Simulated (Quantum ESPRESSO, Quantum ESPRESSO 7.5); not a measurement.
# Ni(110), 5 layers against a metal electrode, stepped through the charge of the slab

Aim: how the results for Ni(110), 5 layers against a metal electrode change with the charge of the slab.

Main program and level: Quantum ESPRESSO 7.5; plane-wave DFT, PBE, GBRV ultrasoft pseudopotentials.

## Step 1: The starting structure

Symmetry: Fm-3m, No. 225, cubic system. Conventional cell: a = 3.520 Å, b = 3.520 Å, c = 3.520 Å, α = 90.00°, β = 90.00°, γ = 90.00°. Ni has 12 Ni at 2.49 Å nearest.

Set-up: The slab is relaxed neutral, then held. ESM with bc3: vacuum below and a metal electrode about 6 Å above the top atoms. Cold smearing of 0.02 Ry. Charges are set per cell from the starting area. The slabs take the lattice constants of the bulk relaxed by the same program.

Members 2, 3, 4.5, 6, 7 and 8 took the same steps and show in the table alone.

## Step 2: Relaxing cell and ions of the reference

The bulk crystal is relaxed in cell and atoms; the members are built on its lattice constants.

ref.vc.in reads:

```
&control
  prefix = 'ref.vc'
  outdir = './out'
  pseudo_dir = './pseudo'
  nstep = 40
  forc_conv_thr = 0.0003
  calculation = 'vc-relax'
/
&system
  ibrav = 0
  nat = 1
  ntyp = 1
  ecutwfc = 50
  ecutrho = 250
  occupations = 'smearing'
  smearing = 'mv'
  degauss = 0.02
  nspin = 2
  starting_magnetization(1) = 0.12
/
&electrons
  conv_thr = 1e-09
  mixing_beta = 0.4
  electron_maxstep = 120
/
&ions
/
&cell
  press_conv_thr = 0.3
/
ATOMIC_SPECIES
  Ni  58.6934  ni_pbe_v1.4.uspp.F.UPF
CELL_PARAMETERS angstrom
  0.00000000000000 1.76000000000000 1.76000000000000
  1.76000000000000 0.00000000000000 1.76000000000000
  1.76000000000000 1.76000000000000 0.00000000000000
ATOMIC_POSITIONS crystal
  Ni  0.000000000000 0.000000000000 0.000000000000
K_POINTS automatic
  20 20 20 0 0 0
```

On the command line:

```
OMP_NUM_THREADS=1 mpirun -n 4 pw.x -nk 4 -in ref.vc.in > ref.vc.out
```

The program printed:

```text
Program PWSCF v.7.5 starts
[citation notice left out]

     Parallel version (MPI & OpenMP), running on       4 processor cores
     Number of MPI processes:                 4
     Threads/MPI process:                     1

     MPI processes distributed on     1 nodes
[...]
Current dimensions of program PWSCF are:
     Max number of different atomic species (ntypx) = 10
     Max number of k-points (npk) =  40000
     Max angular momentum in pseudopotentials (lmaxx) =  4
     Message from routine setup:
     using ibrav=0 with symmetry is DISCOURAGED, use correct ibrav instead

     K-points division:     npool     =       4
     Subspace diagonalization in iterative solution of the eigenvalue problem:
     a serial algorithm will be used

     G-vector sticks info
     --------------------
     sticks:   dense  smooth     PW     G-vecs:    dense   smooth      PW
     Sum         379     313    109                 4957     3527     725

     Using Slab Decomposition

     bravais-lattice index     =            0
     lattice parameter (alat)  =       4.7036  a.u.
     unit-cell volume          =      73.5808 (a.u.)^3
     number of atoms/cell      =            1
     number of atomic types    =            1
     number of electrons       =        18.00
     number of Kohn-Sham states=           13
     kinetic-energy cutoff     =      50.0000  Ry
     charge density cutoff     =     250.0000  Ry
     scf convergence threshold =      1.0E-09
     mixing beta               =       0.4000
     number of iterations used =            8  plain     mixing
     energy convergence thresh.=      1.0E-04
     force convergence thresh. =      3.0E-04
     press convergence thresh. =      3.0E-01
     Exchange-correlation=  SLA  PW   PBX  PBC
                           (   1   4   3   4   0   0   0)
     nstep                     =           40

     celldm(1)=   4.703558  celldm(2)=   0.000000  celldm(3)=   0.000000
     celldm(4)=   0.000000  celldm(5)=   0.000000  celldm(6)=   0.000000

     crystal axes: (cart. coord. in units of alat)
               a(1) = (   0.000000   0.707107   0.707107 )
               a(2) = (   0.707107   0.000000   0.707107 )
               a(3) = (   0.707107   0.707107   0.000000 )

     reciprocal axes: (cart. coord. in units 2 pi/alat)
               b(1) = ( -0.707107  0.707107  0.707107 )
               b(2) = (  0.707107 -0.707107  0.707107 )
               b(3) = (  0.707107  0.707107 -0.707107 )

     PseudoPot. # 1 for Ni read from file:
     ./pseudo/ni_pbe_v1.4.uspp.F.UPF
     Pseudo is Ultrasoft + core correction, Zval = 18.0
     Generated by new atomic code, or converted to UPF format
     Using radial grid of  865 points,  6 beta functions with:
                l(1) =   0
                l(2) =   0
                l(3) =   1
                l(4) =   1
                l(5) =   2
                l(6) =   2
     Q(r) pseudized with 10 coefficients,  rinner =    0.980   0.980   0.980
                                                       0.980   0.980

     atomic species   valence    mass     pseudopotential
     Ni               18.00    58.69340     Ni( 1.00)

     Starting magnetic structure
     atomic species   magnetization
     Ni              0.120

     48 Sym. Ops., with inversion, found

   Cartesian axes

     site n.     atom                  positions (alat units)
         1        Ni     tau(   1) = (   0.0000000   0.0000000   0.0000000  )

     number of k points=   256  Marzari-Vanderbilt smearing, width (Ry)=  0.0200

     Number of k-points >= 100: set verbosity='high' to print them.

     Dense  grid:     4957 G-vectors     FFT dimensions: (  24,  24,  24)

     Smooth grid:     3527 G-vectors     FFT dimensions: (  24,  24,  24)

     Estimated max dynamical RAM per process >      22.82 MB

     Estimated total dynamical RAM >      84.01 MB

     Check: negative core charge=   -0.000014
     Generating pointlists ...
     new r_m :   0.4125 (alat units)  1.9402 (a.u.) for type    1

     Initial potential from superposition of free atoms

     starting charge      16.0000, renormalised to      18.0000
     Starting wfcs are   13 randomized atomic wfcs

     total cpu time spent up to now is        0.9 secs

     per-process dynamical memory:    23.2 Mb

     Self-consistent Calculation

     iteration #  1     ecut=    50.00 Ry     beta= 0.40
     Davidson diagonalization with overlap
     ethr =  1.00E-02,  avg # of iterations =  4.4

     total cpu time spent up to now is        2.8 secs

     total energy              =    -333.32582585 Ry
     estimated scf accuracy    <      31.46108836 Ry

     total magnetization       =     0.43 Bohr mag/cell
     absolute magnetization    =     0.48 Bohr mag/cell

     iteration #  2     ecut=    50.00 Ry     beta= 0.40
[...]
total energy              =    -341.72356453 Ry
     estimated scf accuracy    <       9.94413475 Ry

     total magnetization       =    -0.00 Bohr mag/cell
     absolute magnetization    =     0.12 Bohr mag/cell

     iteration #  3     ecut=    50.00 Ry     beta= 0.40
[...]
total energy              =    -343.27477559 Ry
     estimated scf accuracy    <       0.02271515 Ry

     total magnetization       =     0.80 Bohr mag/cell
     absolute magnetization    =     0.90 Bohr mag/cell

     iteration #  4     ecut=    50.00 Ry     beta= 0.40
[...]
total energy              =    -343.27954102 Ry
     estimated scf accuracy    <       0.00335792 Ry

     total magnetization       =     0.72 Bohr mag/cell
     absolute magnetization    =     0.83 Bohr mag/cell

     iteration #  5     ecut=    50.00 Ry     beta= 0.40
[...]
total energy              =    -343.27978921 Ry
     estimated scf accuracy    <       0.00184499 Ry

     total magnetization       =     0.68 Bohr mag/cell
     absolute magnetization    =     0.79 Bohr mag/cell

     iteration #  6     ecut=    50.00 Ry     beta= 0.40
[...]
total energy              =    -343.28020553 Ry
     estimated scf accuracy    <       0.00043505 Ry

     total magnetization       =     0.67 Bohr mag/cell
     absolute magnetization    =     0.78 Bohr mag/cell

     iteration #  7     ecut=    50.00 Ry     beta= 0.40
[...]
internal energy E=F+TS    =    -343.28016481 Ry

     The total energy is F=E-TS. E is the sum of the following terms:
     one-electron contribution =    -191.71469531 Ry
     hartree contribution      =     107.47517029 Ry
     xc contribution           =     -35.56509953 Ry
     ewald contribution        =    -223.47554026 Ry

     total magnetization       =     0.67 Bohr mag/cell
     absolute magnetization    =     0.77 Bohr mag/cell

     convergence has been achieved in   4 iterations

     Forces acting on atoms (cartesian axes, Ry/au):

     atom    1 type  1   force =     0.00000000    0.00000000    0.00000000

     Total force =     0.000000     Total SCF correction =     0.000000

     Computing stress (Cartesian axis) and pressure

          total   stress  (Ry/bohr**3)                   (kbar)     P=       -0.06
  -0.00000037  -0.00000000   0.00000000           -0.06       -0.00        0.00
  -0.00000000  -0.00000037  -0.00000000           -0.00       -0.06       -0.00
   0.00000000  -0.00000000  -0.00000037            0.00       -0.00       -0.06

     Energy error            =      1.2E-06 Ry
     Gradient error          =      0.0E+00 Ry/Bohr
     Cell gradient error     =      5.5E-02 kbar

     bfgs converged in   2 scf cycles and   1 bfgs steps
     (criteria: energy <  1.0E-04 Ry, force <  3.0E-04 Ry/Bohr, cell <  3.0E-01 kbar)

     End of BFGS Geometry Optimization

     Final enthalpy           =    -343.2803086389 Ry

     File ./out/ref.vc.bfgs deleted, as requested
Begin final coordinates
     new unit-cell volume =     73.42837 a.u.^3 (    10.88096 Ang^3 )
     density =      8.95718 g/cm^3

CELL_PARAMETERS (angstrom)
   0.000000000   1.758783680   1.758783680
   1.758783680   0.000000000   1.758783680
   1.758783680   1.758783680   0.000000000

ATOMIC_POSITIONS (crystal)
Ni               0.0000000000        0.0000000000        0.0000000000
End final coordinates

[...]
Final scf calculation at the relaxed structure.
     The G-vectors are recalculated for the final unit cell
     Results may differ from those at the preceding step.

     G-vector sticks info
     --------------------
     sticks:   dense  smooth     PW     G-vecs:    dense   smooth      PW
     Sum         379     301    109                 4909     3479     725

     Using Slab Decomposition

     bravais-lattice index     =            0
     lattice parameter (alat)  =       4.7036  a.u.
     unit-cell volume          =      73.4284 (a.u.)^3
     number of atoms/cell      =            1
     number of atomic types    =            1
     number of electrons       =        18.00
     number of Kohn-Sham states=           13
     kinetic-energy cutoff     =      50.0000  Ry
     charge density cutoff     =     250.0000  Ry
     scf convergence threshold =      1.0E-09
     mixing beta               =       0.4000
     number of iterations used =            8  plain     mixing
     press convergence thresh. =      3.0E-01
     Exchange-correlation=  SLA  PW   PBX  PBC
                           (   1   4   3   4   0   0   0)

     celldm(1)=   4.703558  celldm(2)=   0.000000  celldm(3)=   0.000000
     celldm(4)=   0.000000  celldm(5)=   0.000000  celldm(6)=   0.000000

     crystal axes: (cart. coord. in units of alat)
               a(1) = (   0.000000   0.706618   0.706618 )
               a(2) = (   0.706618   0.000000   0.706618 )
               a(3) = (   0.706618   0.706618   0.000000 )

     reciprocal axes: (cart. coord. in units 2 pi/alat)
               b(1) = ( -0.707596  0.707596  0.707596 )
               b(2) = (  0.707596 -0.707596  0.707596 )
               b(3) = (  0.707596  0.707596 -0.707596 )

     PseudoPot. # 1 for Ni read from file:
     ./pseudo/ni_pbe_v1.4.uspp.F.UPF
     Pseudo is Ultrasoft + core correction, Zval = 18.0
     Generated by new atomic code, or converted to UPF format
     Using radial grid of  865 points,  6 beta functions with:
                l(1) =   0
                l(2) =   0
                l(3) =   1
                l(4) =   1
                l(5) =   2
                l(6) =   2
     Q(r) pseudized with 10 coefficients,  rinner =    0.980   0.980   0.980
                                                       0.980   0.980

     atomic species   valence    mass     pseudopotential
     Ni               18.00    58.69340     Ni( 1.00)

     Starting magnetic structure
     atomic species   magnetization
     Ni              0.043

     48 Sym. Ops., with inversion, found

   Cartesian axes

     site n.     atom                  positions (alat units)
         1        Ni     tau(   1) = (   0.0000000   0.0000000   0.0000000  )

     number of k points=   256  Marzari-Vanderbilt smearing, width (Ry)=  0.0200

     Number of k-points >= 100: set verbosity='high' to print them.

     Dense  grid:     4909 G-vectors     FFT dimensions: (  24,  24,  24)

     Smooth grid:     3479 G-vectors     FFT dimensions: (  24,  24,  24)

     Estimated max dynamical RAM per process >      22.76 MB

     Estimated total dynamical RAM >      83.84 MB

     Check: negative core charge=   -0.000014
     Generating pointlists ...

     Initial potential from superposition of free atoms

     starting charge      16.0000, renormalised to      18.0000
     Starting wfcs are   13 randomized atomic wfcs

     total cpu time spent up to now is       24.6 secs

     per-process dynamical memory:    29.5 Mb

     Self-consistent Calculation

     iteration #  1     ecut=    50.00 Ry     beta= 0.40
     Davidson diagonalization with overlap
     c_bands:  1 eigenvalues not converged
     ethr =  1.00E-06,  avg # of iterations = 11.9

     total cpu time spent up to now is       28.8 secs

     total energy              =    -333.19099450 Ry
     estimated scf accuracy    <      31.59542980 Ry

     total magnetization       =     0.15 Bohr mag/cell
     absolute magnetization    =     0.17 Bohr mag/cell

[...]
iteration # 12     ecut=    50.00 Ry     beta= 0.40
[...]
Magnetic moment per site  (integrated on atomic sphere of radius R)
     atom   1 (R=0.412)  charge= 16.7047  magn=  0.7125

[...]
End of self-consistent calculation

     Number of k-points >= 100: set verbosity='high' to print the bands.

     the Fermi energy is    17.9011 ev

!    total energy              =    -343.28030777 Ry
     estimated scf accuracy    <          1.0E-11 Ry
     smearing contrib. (-TS)   =      -0.00014337 Ry
     internal energy E=F+TS    =    -343.28016441 Ry

     The total energy is F=E-TS. E is the sum of the following terms:
     one-electron contribution =    -191.71493691 Ry
     hartree contribution      =     107.47544444 Ry
     xc contribution           =     -35.56513168 Ry
     ewald contribution        =    -223.47554026 Ry

     total magnetization       =     0.67 Bohr mag/cell
     absolute magnetization    =     0.77 Bohr mag/cell

     convergence has been achieved in  12 iterations

     Forces acting on atoms (cartesian axes, Ry/au):

     atom    1 type  1   force =     0.00000000    0.00000000    0.00000000

     Total force =     0.000000     Total SCF correction =     0.000000

     Computing stress (Cartesian axis) and pressure

          total   stress  (Ry/bohr**3)                   (kbar)     P=        0.85
   0.00000575  -0.00000000   0.00000000            0.85       -0.00        0.00
   0.00000000   0.00000575  -0.00000000            0.00        0.85       -0.00
   0.00000000  -0.00000000   0.00000575            0.00       -0.00        0.85

[...]
=------------------------------------------------------------------------------=
   JOB DONE.
=------------------------------------------------------------------------------=
```

Run time: 44 s. Hardware: 4 MPI ranks of Arm Neoverse V1, shared host; peak memory 0.25 GiB; 3 min of CPU time.

Little changed from the start: no atom moved by 0.005 Å and no cell edge by 0.1 %.

 The last row is no step: it is a fresh SCF in the final cell with a new plane-wave basis, +0 meV from the row before.

Read from the output:

| Quantity | Value |
| --- | --- |
| free energy | -4670.5665 eV |
| Fermi energy | 17.90 eV |
| magnetization | 0.67 μB |
| absolute magnetization | 0.77 μB |
| site moments | 0.7125 μB |

[end of part 1 of 4]

[Logs are printed without paths, hosts, clocks, repeated set-up lines and the standing remarks that a program may print on its own settings, such as how far it seeks lower states.]

[Hosts, paths, dates, database ids (printed as entryN), source tags and the programs' standing remarks are cut or masked in the printed files.]

[Maps of the electrostatic potential energy from the unnamed code leave out the sawtooth potential of an applied field or a dipole correction, so their vacuum need not be flat; planar profiles and work functions include it.]
